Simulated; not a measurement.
# Li3As (model cell, started as anti-ReO3 type): phonon inputs changed

Wanted: the effect of changed and faulty phonon settings on Li3As (model cell, started as anti-ReO3 type).

Method: DFT PBEsol, scalar-relativistic, plane waves, PAW; PAW set soft_1.

The structure was built from a prototype and need not be the compound's stable phase.

## (1) The structure

Symmetry: Pm-3m, No. 221, cubic system. Conventional cell: a = 4.876 Å, b = 4.876 Å, c = 4.876 Å, α = 90.00°, β = 90.00°, γ = 90.00°. Nearest to As lie 6 Li at 2.44 Å. Li has 2 As at 2.44 Å nearest. Farther neighbours are not listed.

Structure file:

```cif
data_structure
_symmetry_space_group_name_H-M 'Pm-3m'
_symmetry_Int_Tables_number 221
_cell_length_a 4.8762
_cell_length_b 4.8762
_cell_length_c 4.8762
_cell_angle_alpha 90.000
_cell_angle_beta 90.000
_cell_angle_gamma 90.000
_cell_volume 115.94
loop_
_atom_site_label
_atom_site_type_symbol
_atom_site_symmetry_multiplicity
_atom_site_Wyckoff_symbol
_atom_site_fract_x
_atom_site_fract_y
_atom_site_fract_z
_atom_site_occupancy
As1 As 1 a 0.00000 0.00000 0.00000 1
Li1 Li 3 d 0.50000 0.00000 0.00000 1
```

## (2) Modes at Γ

The cell comes from relaxations at this level that are not shown. The zone centre comes first: it holds the modes that light can see, as far as symmetry allows. The response to a homogeneous field gives the Born charges and the dielectric tensor, and its change with displacement the Raman tensors.

The input, input.yaml:

```yaml
crystal:
  lattice:
    - [4.8761888515, 0.0, 0.0]
    - [0.0, 4.8761888515, 0.0]
    - [0.0, 0.0, 4.8761888515]
  atoms:
    - { symbol: As, position: [0.0, 0.0, 0.0] }
    - { symbol: Li, position: [0.5, 0.0, 0.0] }
    - { symbol: Li, position: [0.0, 0.5, 0.0] }
    - { symbol: Li, position: [0.0, 0.0, 0.5] }
kpoints:
  mp_grid: { grid: [8, 8, 8] }
hamiltonian:
  xc: pbesol
  pseudopotentials: { kind: paw, paw: { folder: soft_1 }, xc_functional: pbe }
scf:
  occupations: { method: fixed }
output:
  eigenvalues: true
phonons:
  method: dfpt
  dielectric: true
  rigid_motions: translations
  raman: true
```

Command:

```bash
dft run input.yaml --threads 4 --pin off --max-ram 10240MiB --backend cpu --events-out ev --progress --plain --runs-dir out
```

Numbers of over 12 decimals in the logs are rounded to 6 here.

Output:

```text
Engine: dft, x86_64-unknown-linux-gnu
Pseudopotentials: kind: paw
Pseudopotential: As, paw, valence charge 15, recommended cutoff 420 eV (normal), soft_1/As.paw
Pseudopotential: Li, paw, valence charge 3, recommended cutoff 420 eV (normal), soft_1/Li.paw
Functional definition: PBEsol
  exchange = pbesol_x
  correlation = pbesol_c
Crystal: 4 atoms, lattice volume = 115.942 Å³
Basis set: ecut = 420 eV, 2301 PW (Γ), exchange–correlation on 72×72×72 points (8 copies of the dense FFT grid, shifted against one another)
Bands: 16, of which v1, the nominal top of the filled ones, is band 12 counted from 1 (11 counted from 0)
Symmetry: 48 space group operations
k-points: 170 of 512 (irreducible under 2 space group operations, time reversal used)
Non-local potential: As, projectors of the file, l = 0: 2, l = 1: 2, l = 2: 3, l = 3: 1
Non-local potential: Li, projectors of the file, l = 0: 3, l = 1: 2, l = 2: 1
PAW form: soft (Blöchl's): semilocal exchange-correlation on the pseudo side does not see the compensation charge
PAW frozen core: As, regenerated for the run's functional, and the local potential with it (the file was generated under x = pbe(κ = 0.804, μ = 0.219515), c = pbe(β = 0.066725))
PAW one-centre angular grid: As, 590 points (default); XC on 64 Gauss nodes
PAW one-centre angular grid: Li, 110 points (default); XC on 64 Gauss nodes
Initial density: superposition of atomic densities (chi_scale 0.1, normalization cell, long waves kept (reshape's long-wave potential 0.01 eV rms))
Initial wavefunctions: pseudopotential atomic-orbital guess
Functional: x = pbesol(κ = 0.804, μ = 0.123457), c = pbesol(β = 0.046)
SCF iter   1: F=—  HF=-5424.491804 eV  |F-HF|=—  |Δ(HF+E_count)|=         —  Δρ=2.75e-2  dr2=2.18e0  ethr=3.10e-3  ⟨swp⟩=4.0  Hψ=11353  notcnv=0  defer=165
preconditioner: auto → Resta (q_TF=auto, 2.098 Å⁻¹)  ε∞=2.7  [insulator: Δε(μ)=2.455 eV  Ē_g=7.584 eV  n_scr=18 (ndim 8)  ℏωp=9.8 eV  f_vac=0.012  ε∞_Penn≈2.7]
SCF iter   2: F=—  HF=-5423.963746 eV  |F-HF|=—  |Δ(HF+E_count)|=   5.28e-1  Δρ=1.50e-2  dr2=5.59e-1  ethr=3.10e-3  ⟨swp⟩=2.2  Hψ=4697  notcnv=0  defer=268
SCF iter   3: F=—  HF=-5423.824521 eV  |F-HF|=—  |Δ(HF+E_count)|=   1.39e-1  Δρ=2.91e-3  dr2=3.75e-2  ethr=2.33e-3  ⟨swp⟩=3.0  Hψ=4648  notcnv=0  defer=282
SCF iter   4: F=—  HF=-5423.817183 eV  |F-HF|=—  |Δ(HF+E_count)|=   7.34e-3  Δρ=1.24e-3  dr2=3.75e-3  ethr=1.56e-4  ⟨swp⟩=2.1  Hψ=4632  notcnv=0  defer=320
SCF iter   5: F=—  HF=-5423.817898 eV  |F-HF|=—  |Δ(HF+E_count)|=   7.15e-4  Δρ=5.42e-4  dr2=5.35e-4  ethr=1.56e-5  ⟨swp⟩=2.8  Hψ=4775  notcnv=0  defer=321
SCF iter   6: F=—  HF=-5423.818963 eV  |F-HF|=—  |Δ(HF+E_count)|=   1.06e-3  Δρ=8.76e-5  dr2=1.85e-5  ethr=2.23e-6  ⟨swp⟩=2.5  Hψ=3719  notcnv=0  defer=320
SCF iter   7: F=—  HF=-5423.819008 eV  |F-HF|=—  |Δ(HF+E_count)|=   4.54e-5  Δρ=2.44e-5  dr2=1.61e-6  ethr=7.71e-8  ⟨swp⟩=2.5  Hψ=4389  notcnv=0  defer=107
SCF iter   8: F=—  HF=-5423.819014 eV  |F-HF|=—  |Δ(HF+E_count)|=   6.15e-6  Δρ=4.27e-6  dr2=4.61e-8  ethr=6.70e-9  ⟨swp⟩=2.0  Hψ=3261  notcnv=0  defer=19
SCF iter   9: F=—  HF=-5423.819014 eV  |F-HF|=—  |Δ(HF+E_count)|=   2.57e-7  Δρ=9.00e-7  dr2=1.50e-9  ethr=1.92e-10  ⟨swp⟩=2.0  Hψ=4245  notcnv=0  defer=19
SCF iter  10: F=-5423.819014 eV  HF=-5423.819014 eV  |F-HF|=7.91e-11  |Δ(HF+E_count)|=   7.55e-9  Δρ=1.38e-7  dr2=3.19e-11  ethr=1.00e-12  ⟨swp⟩=6.6  Hψ=16906  notcnv=0
SCF 1 converged in 10 iterations: F = -5423.819014 eV  dr2 = 3.19e-11
  greatest PAW one-centre occupation: 1.000 electrons in one spin orbital (limit 2), on the Li atom at site 1 (counted from 0), in its partial waves of l = 0
DFPT response loops at Γ: preconditioner auto → none (the input reference at scf.mixing.eps_inf says where Resta's filter doesn't serve); β = 0.50; Broyden in place of MSR1
── the response to a field inside a basis, on 8×8×8 k-points: an SCF that follows is theirs, and a resumed run solves both again ──
Bands: 13, of which v1, the nominal top of the filled ones, is band 12 counted from 1 (11 counted from 0)
k-points: 20
Initial density: handed on by an earlier stage of this run
Initial wavefunctions: pseudopotential atomic-orbital guess (no wavefunctions were taken with the density)
Eigensolver: Dense (20 Hₖ)
SCF iter   1: F=—  HF=-5423.816922 eV  |F-HF|=—  |Δ(HF+E_count)|=         —  Δρ=3.93e-5  dr2=6.56e-7  ethr=1.00e-1
preconditioner: auto → Resta (q_TF=auto, 2.098 Å⁻¹)  ε∞=4.4  [insulator: Δε(μ)=1.632 eV  Ē_g=5.267 eV  n_scr=18 (ndim 8)  ℏωp=9.8 eV  f_vac=0.214  ε∞_Penn≈4.4]
SCF iter   2: F=—  HF=-5423.816922 eV  |F-HF|=—  |Δ(HF+E_count)|=   4.96e-7  Δρ=2.48e-5  dr2=3.20e-7  ethr=2.73e-9
SCF iter   3: F=—  HF=-5423.816922 eV  |F-HF|=—  |Δ(HF+E_count)|=   2.59e-7  Δρ=6.78e-6  dr2=2.97e-8  ethr=1.34e-9
SCF iter   4: F=—  HF=-5423.816922 eV  |F-HF|=—  |Δ(HF+E_count)|=   2.70e-9  Δρ=1.05e-6  dr2=1.70e-9  ethr=1.24e-10
SCF iter   5: F=—  HF=-5423.816922 eV  |F-HF|=—  |Δ(HF+E_count)|=   1.05e-9  Δρ=2.05e-7  dr2=1.57e-10  ethr=7.07e-12
SCF iter   6: F=-5423.816922 eV  HF=-5423.816922 eV  |F-HF|=2.09e-11  |Δ(HF+E_count)|=  1.60e-10  Δρ=5.74e-8  dr2=1.32e-11  ethr=1.00e-12
SCF 1 converged in 6 iterations: F = -5423.816922 eV  dr2 = 1.32e-11
  greatest PAW one-centre occupation: 1.000 electrons in one spin orbital (limit 2), on the Li atom at site 3 (counted from 0), in its partial waves of l = 0
DFPT response loops at Γ: mixed as the last ones told, above
DFPT response loops at Γ: mixed as the last ones told, above
SCF converged after 10 iterations
Free energy (F): -5423.819014 eV
Harris-Foulkes:  -5423.819014 eV  (|F-HF|=7.91e-11)
Internal energy: -5423.819014 eV  (E = F + TS)
E sigma→0 (E₀):  -5423.819014 eV
Fermi energy:    -0.125329 eV
--- Per-component energies (eV) ---
  E_band       = -617.680681
  E_kinetic    = 146.717637
  E_local      = -3647.280300  (includes V_loc(G=0)·N_el)
  E_nonlocal   = -450.762769
  E_hartree    = 1801.708482
  E_xc         = -95.731159
  E_vxc        = -107.165781  (∫ρ·V_xc dr)
  E_paw        = -2039.032644  (= ΣΔE_a)
  E_vpaw       = -162.607462  (= ΣTr[D̂ρ^β])
  E_aug_tail   = 0.000774  (compensation charges beyond the density's cutoff)
  E_ewald      = -1140.405464
  E_core_change = 0.966430  (= ΣΔE_core)
  E_smearing   = -0.000000  (= −TS)
  E_closure    = 0.000000  (closes the sum)
  Σ components = -5423.819014   (vs F -5423.819014, Δ=0.00e0)
--- Band table (eV; the first three rows and the last of 170) ---
  k-point 0: bands = [... 8 lower, -8.4724, -0.5699, -0.5699, -0.5699, 1.3544, 5.3971, 5.3971, 7.0848]
  k-point 1: bands = [... 8 lower, -8.4727, -0.7329, -0.5387, -0.5387, 1.6292, 5.2769, 5.4435, 6.7311]
  k-point 2: bands = [... 8 lower, -8.4735, -1.0262, -0.4599, -0.4599, 2.2307, 4.9478, 5.5753, 5.9929]
  k-point 169: bands = [... 8 lower, -8.5123, -0.3277, -0.3277, -0.3277, 2.5354, 2.5354, 2.5354, 4.9763]
--- Phonons (Γ-DFPT): 3 representative perturbations + reference, on 170 of 512 k-points (Σ response iterations 9) ---
  k mesh reduced under 2 symmetry operations, with k and −k counted as one. Each operation leaves every solved perturbation unchanged. A smaller set is not considered because the run solves the response to a homogeneous field
  ASR residual: 4.471e-5 → 0.000e0 eV/Å²; symmetrization residual: 6.457e-7 eV/Å²
  ASR residual per site (eV/Å²): 3.29e-6 4.47e-5 4.47e-5 4.47e-5
  Γ frequencies (cm⁻¹): 0.00 0.00 0.00 140.30 140.30 140.30 159.67 159.67 159.67 498.87 498.87 498.87
  ε∞ (high-frequency dielectric tensor):
        4.069118    -0.000000     0.000000
       -0.000000     4.069118     0.000000
        0.000000     0.000000     4.069118
  ε⁰ (static dielectric tensor: ions relaxed, cell fixed):
        5.044367     0.000000     0.000000
        0.000000     5.044367    -0.000000
        0.000000    -0.000000     5.044367
  ε⁰ − ε∞ (ionic part):
        0.975249     0.000000     0.000000
        0.000000     0.975249    -0.000000
        0.000000    -0.000000     0.975249
  softest optical mode at Γ: 140.30 cm⁻¹; the repairs (sum rule, projections) moved no ω² at Γ by more than (1.43 cm⁻¹)²
  Born effective charges Z* (e; rows j = field, columns β = displacement):
    site 0:
        -1.80888   -0.00000    0.00000
         0.00000   -1.80888    0.00000
         0.00000   -0.00000   -1.80888
    site 1:
         1.29243    0.00000    0.00000
        -0.00000    0.25823   -0.00000
         0.00000    0.00000    0.25823
    site 2:
         0.25823    0.00000   -0.00000
        -0.00000    1.29243    0.00000
         0.00000    0.00000    0.25823
    site 3:
         0.25823   -0.00000    0.00000
         0.00000    0.25823    0.00000
         0.00000    0.00000    1.29243
  Z* charge neutrality: 2.258e-4 e pre-enforcement
  solved inside a basis spanned on kpoints, on 8×8×8 k-points transformed towards the longest dipole: ε∞ is read to err by 9.9e-3, Z* by 1.6e-2 e (field_mesh: kpoints solves on kpoints); Z* is corrected for what the basis lacks
  Raman tensors (in the event stream and the table raman_tensors.tsv): an entry may err by 7.3e-3 Å², one of the second-order susceptibility by 3.7e-19 pm/V (basis, points and sum rule); their sum over the sites missed zero by 1.863e-20 Å² ahead of its enforcement
  optical modes at Γ without the LO–TO term, one row a degenerate level:
      ω (cm⁻¹)  modes    IR ((D/Å)²/amu)  static Raman (Å⁴/amu)  depolarisation
        140.30      3             0.0000                 0.0000               —
        159.67      3             2.1195                 0.0000               —
        498.87      3            18.8917                 0.0000               —
  optical modes at Γ + LO–TO along q̂ = [1.0000, 0.0000, 0.0000]:
      ω (cm⁻¹)  modes    IR ((D/Å)²/amu)  static Raman (Å⁴/amu)  depolarisation
        140.30      3             0.0000                 0.0000               —
        159.67      2             1.4130                 0.0000               —
        168.29      1             0.5534                 0.0000               —
        498.87      2            12.5945                 0.0000               —
        526.98      1             6.4504                 0.0000               —
  optical modes at Γ + LO–TO along q̂ = [0.0000, 1.0000, 0.0000]:
      ω (cm⁻¹)  modes    IR ((D/Å)²/amu)  static Raman (Å⁴/amu)  depolarisation
        140.30      3             0.0000                 0.0000               —
        159.67      2             1.4130                 0.0000               —
        168.29      1             0.5534                 0.0000               —
        498.87      2            12.5945                 0.0000               —
        526.98      1             6.4504                 0.0000               —
  optical modes at Γ + LO–TO along q̂ = [0.0000, 0.0000, 1.0000]:
      ω (cm⁻¹)  modes    IR ((D/Å)²/amu)  static Raman (Å⁴/amu)  depolarisation
        140.30      3             0.0000                 0.0000               —
        159.67      2             1.4130                 0.0000               —
        168.29      1             0.5534                 0.0000               —
        498.87      2            12.5945                 0.0000               —
        526.98      1             6.4504                 0.0000               —
```

Run time: 70 s. Hardware: 4 threads of Intel Xeon Platinum 8488C (Sapphire Rapids), shared host; peak memory 1.7 GiB.

In the SCF lines HF is the Harris–Foulkes energy and dr2 the Hartree energy of the density residual, in eV; the loop may stop once dr2 is under the threshold and the program's other checks hold. Hψ counts applications of the Hamiltonian.

Numbers from this step:

```yaml
gap_on_the_k_mesh: 1.480 eV
volume_per_atom: 28.99 Å³
sum_rule_residual_before_enforcement: 4.47e-5 eV/Å²
miss_of_the_charge_sum_rule: 2.26e-4 e
estimated_error_of_the_dielectric_tensor: 0.009851
estimated_error_of_the_born_charges: 0.01593 e
point_group: m-3m
highest_optical_mode_at_the_zone_centre_no_lo_to_term: 498.9 cm⁻¹
lowest_optical_zone_centre_mode: 140.3 cm⁻¹
mean_high_frequency_dielectric_constant: 4.069
largest_born_charge_third_of_the_trace: -1.809 e
mean_static_dielectric_constant: 5.044
top_of_the_zone_centre_spectrum_with_the_field: 527.0 cm⁻¹
```

Without the LO-TO term. Patterns of degenerate modes are one choice out of their space. Modes at Γ, with each element's share of the kinetic energy:

| mode | frequency (cm⁻¹) | symmetry | As % | Li % |
| --- | --- | --- | --- | --- |
| 1 | 0.0 | acoustic | 78 | 22 |
| 2 | 0.0 | acoustic | 78 | 22 |
| 3 | 0.0 | acoustic | 78 | 22 |
| 4 | 140.3 | T2u | 0 | 100 |
| 5 | 140.3 | T2u | 0 | 100 |
| 6 | 140.3 | T2u | 0 | 100 |
| 7 | 159.7 | T1u | 14 | 86 |
| 8 | 159.7 | T1u | 14 | 86 |
| 9 | 159.7 | T1u | 14 | 86 |
| 10 | 498.9 | T1u | 7 | 93 |
| 11 | 498.9 | T1u | 7 | 93 |
| 12 | 498.9 | T1u | 7 | 93 |

Displacements in mode 6 (140.3 cm⁻¹), the largest set to 1:
```
As1  0.00  0.00  0.00
Li2  0.00 -0.03 -1.00
Li3 -0.42  0.00  1.00
Li4  0.42  0.03  0.00
```

Displacements in mode 11 (498.9 cm⁻¹), the largest set to 1:
```
As1 -0.09  0.00  0.00
Li2  1.00  0.00  0.00
Li3 -0.03  0.00  0.00
Li4 -0.03  0.00  0.00
```

Before it was imposed, the acoustic sum rule was missed by 4.5e-5 eV/Å² and the charge sum rule by 2.3e-4 e. Small misses are needed for a sound result but don't prove that mesh and cutoff are converged. The lowest optical mode is real, 140 cm⁻¹.

## (3) Response at finite wavevector

Stability and thermal properties need the whole zone. Linear response on a 2×2×2 q mesh gives force constants as far as a supercell of that size would, and the tensors from the zone-centre run are typed in so that the long-range dipole term is interpolated apart.

input.yaml, the sections that differ from step 2:

```yaml
phonons:
  method: dfpt
  qmesh: [2, 2, 2]
  temperatures: { t_max: 1000, t_step: 50 }
  qpath:
    path:
      - [[0.0, 0.0, 0.0], [0.0, 0.5, 0.0], [0.5, 0.5, 0.0], [0.0, 0.0, 0.0], [0.5, 0.5, 0.5], [0.0, 0.5, 0.0]]
      - [[0.5, 0.5, 0.5], [0.5, 0.5, 0.0]]
    npoints: 10
  non_analytic_term:
    high_frequency_dielectric_tensor: [[4.0691, 0.0, 0.0], [0.0, 4.0691, 0.0], [0.0, 0.0, 4.0691]]
    born_effective_charges:
      - { species: As, tensor: [[-1.8089, 0.0, 0.0], [0.0, -1.8089, 0.0], [0.0, 0.0, -1.8089]] }
      - { species: Li, tensor: [[1.2924, 0.0, 0.0], [0.0, 0.2582, 0.0], [0.0, 0.0, 0.2582]] }
      - { species: Li, tensor: [[0.2582, 0.0, 0.0], [0.0, 1.2924, 0.0], [0.0, 0.0, 0.2582]] }
      - { species: Li, tensor: [[0.2582, 0.0, 0.0], [0.0, 0.2582, 0.0], [0.0, 0.0, 1.2924]] }
    source: "zone-centre run at this cell"
# crystal, kpoints, hamiltonian, scf, output: as in step 2
```

Output:

```text
[...]
Crystal: 4 atoms, lattice volume = 115.942 Å³
Basis set: ecut = 420 eV, 2301 PW (Γ), exchange–correlation on 72×72×72 points (8 copies of the dense FFT grid, shifted against one another)
Bands: 16, of which v1, the nominal top of the filled ones, is band 12 counted from 1 (11 counted from 0)
Symmetry: 48 space group operations
k-points: 35 of 512
[...]
SCF iter   1: F=—  HF=-5424.491797 eV  |F-HF|=—  |Δ(HF+E_count)|=         —  Δρ=2.75e-2  dr2=2.18e0  ethr=3.10e-3  ⟨swp⟩=4.0  Hψ=2343  notcnv=0  defer=32
[...]
SCF iter  11: F=-5423.819014 eV  HF=-5423.819014 eV  |F-HF|=5.46e-12  |Δ(HF+E_count)|=  1.09e-10  Δρ=2.05e-8  dr2=8.80e-13  ethr=1.00e-12  ⟨swp⟩=7.5  Hψ=2954  notcnv=0
SCF 1 converged in 11 iterations: F = -5423.819014 eV  dr2 = 8.80e-13
[...]
NSCF: frozen V_eff on 35 k-points
[...]
DFPT response loops at q = (0, 0, 0) (fractional): preconditioner auto → none (the input reference at scf.mixing.eps_inf says where Resta's filter doesn't serve); β = 0.50; Broyden in place of MSR1
[...]
SCF converged after 11 iterations
Free energy (F): -5423.819014 eV
[...]
Internal energy: -5423.819014 eV  (E = F + TS)
E sigma→0 (E₀):  -5423.819014 eV
Fermi energy:    -0.125333 eV
[...]
--- Band table (eV; the first three rows and the last of 35) ---
  k-point 0: bands = [... 8 lower, -8.4724, -0.5699, -0.5699, -0.5699, 1.3544, 5.3971, 5.3971, 7.0848]
  k-point 1: bands = [... 8 lower, -8.4728, -0.7329, -0.5387, -0.5387, 1.6292, 5.2769, 5.4435, 6.7311]
  k-point 2: bands = [... 8 lower, -8.4735, -1.0262, -0.4599, -0.4599, 2.2307, 4.9478, 5.5753, 5.9929]
  k-point 34: bands = [... 8 lower, -8.5123, -0.3277, -0.3277, -0.3277, 2.5354, 2.5354, 2.5354, 4.9763]
--- Phonons (Γ-DFPT): 3 representative perturbations + reference (Σ response iterations 9) ---
  ASR residual: 2.572e-5 → 0.000e0 eV/Å²; symmetrization residual: 3.757e-7 eV/Å²
  ASR residual per site (eV/Å²): 2.57e-5 6.56e-6 6.56e-6 6.56e-6
[...]
--- Phonons (arbitrary-q DFPT): 4 irreducible q on the 2×2×2 mesh ---
  q = [0.0000, 0.0000, 0.0000] (star 1, of the zone-centre solve; hermiticity 1.23e-7, symmetrization 6.43e-12): -0.00 -0.00 0.00 140.30 140.30 140.30 159.67 159.67 159.67 498.87 498.87 498.87
  q = [0.0000, 0.0000, -0.5000] (star 3, 7 solved perturbations in 775 linear systems a pass and spin channel, the states on 125 of 512 k-point pairs; hermiticity 9.04e-8, symmetrization 1.04e-11): 27.25 27.25 121.70 150.04 150.06 150.06 170.35 170.35 181.99 498.70 498.70 507.79
[...]
sum rule: each row above includes the acoustic sum rule's correction from the zone centre's row sums; it moved no ω² by more than (0.51 cm⁻¹)²
  mesh force constants: q→R imaginary residual 8.44e-47; ASR residual 2.572e-5 → 0.000e0 eV/Å²; symmetrization residual 1.066e-14 eV/Å²
  interpolated dispersion: 63 rows × 12 modes
  density of states and harmonic sums: on the 14×14×14 q-mesh, interpolated from the force constants of a 2×2×2 supercell (with the dipole–dipole term of supplied tensors)
  largest difference from the sums on the solved wave vectors: F 3.28e-2 eV, S 6.51e-5 and C_V 3.22e-5 eV/K
  zero-point energy: 0.169637 eV/cell   skipped modes (ω ≤ 0): 3   left out of the sums: 9.11e-5 of the cell's modes: C_V's classical limit lies that fraction below 3 k_B per atom; for a crystal, a wire or a layer, F and S can be off by more, and a phonons.interpolated_qmesh denser along its periods is the remedy for the sampling
```

Run time: 65 s. Hardware: 4 threads; peak memory 1 GiB.

Numbers from this step:

```
sum-rule residual before enforcement                       : 2.57e-5 eV/Å²
lowest frequency on the path                               : 0 cm⁻¹
highest frequency on the path or at a solved wavevector    : 527 cm⁻¹
mean frequency                                             : 228 cm⁻¹
Debye temperature (second moment)                          : 523 K
logarithmic mean frequency                                 : 173.9 cm⁻¹
lowest mode on the q mesh (acoustic modes at Γ apart)      : 27.25 cm⁻¹
zero-point energy per atom                                 : 42.41 meV
heat capacity at 300 K                                     : 21.88 J/(mol atoms K)
vibrational entropy at 300 K                               : 31.17 J/(mol atoms K)
edges of the widest gap between branches, on path and mesh : 273.5, 474.1 cm⁻¹
```

Frequencies (cm⁻¹) solved at each irreducible wavevector; negative means imaginary. Frequencies by wavevector, by row:

| q in reciprocal lattice units | star | mode 1 | mode 2 | mode 3 | mode 4 | mode 10 | mode 11 | mode 12 |
| --- | --- | --- | --- | --- | --- | --- | --- | --- |
| 0 0 0 | 1 | 0 | 0 | 0 | 140.3 | 498.9 | 498.9 | 498.9 |
| 0 0 -0.5 | 3 | 27.2 | 27.2 | 121.7 | 150 | 498.7 | 498.7 | 507.8 |
| 0 -0.5 -0.5 | 3 | 42 | 48.8 | 130.8 | 130.8 | 474.4 | 498.5 | 511.2 |
| -0.5 -0.5 -0.5 | 1 | 44.9 | 44.9 | 44.9 | 153.9 | 474.1 | 474.1 | 514.9 |

Symmetry leaves 4 wavevectors to solve. The lowest mode among them, the acoustic zeros apart, lies at q = (0, 0, -0.5) and is real, 27.2 cm⁻¹.

(Continued in part 2 of 2.)

[Logs are printed without paths, hosts, clocks, repeated set-up lines and the standing remarks that a program may print on its own settings, such as how far it seeks lower states.]

[Hosts, paths, dates, database ids (printed as entryN), source tags and the programs' standing remarks are cut or masked in the printed files.]
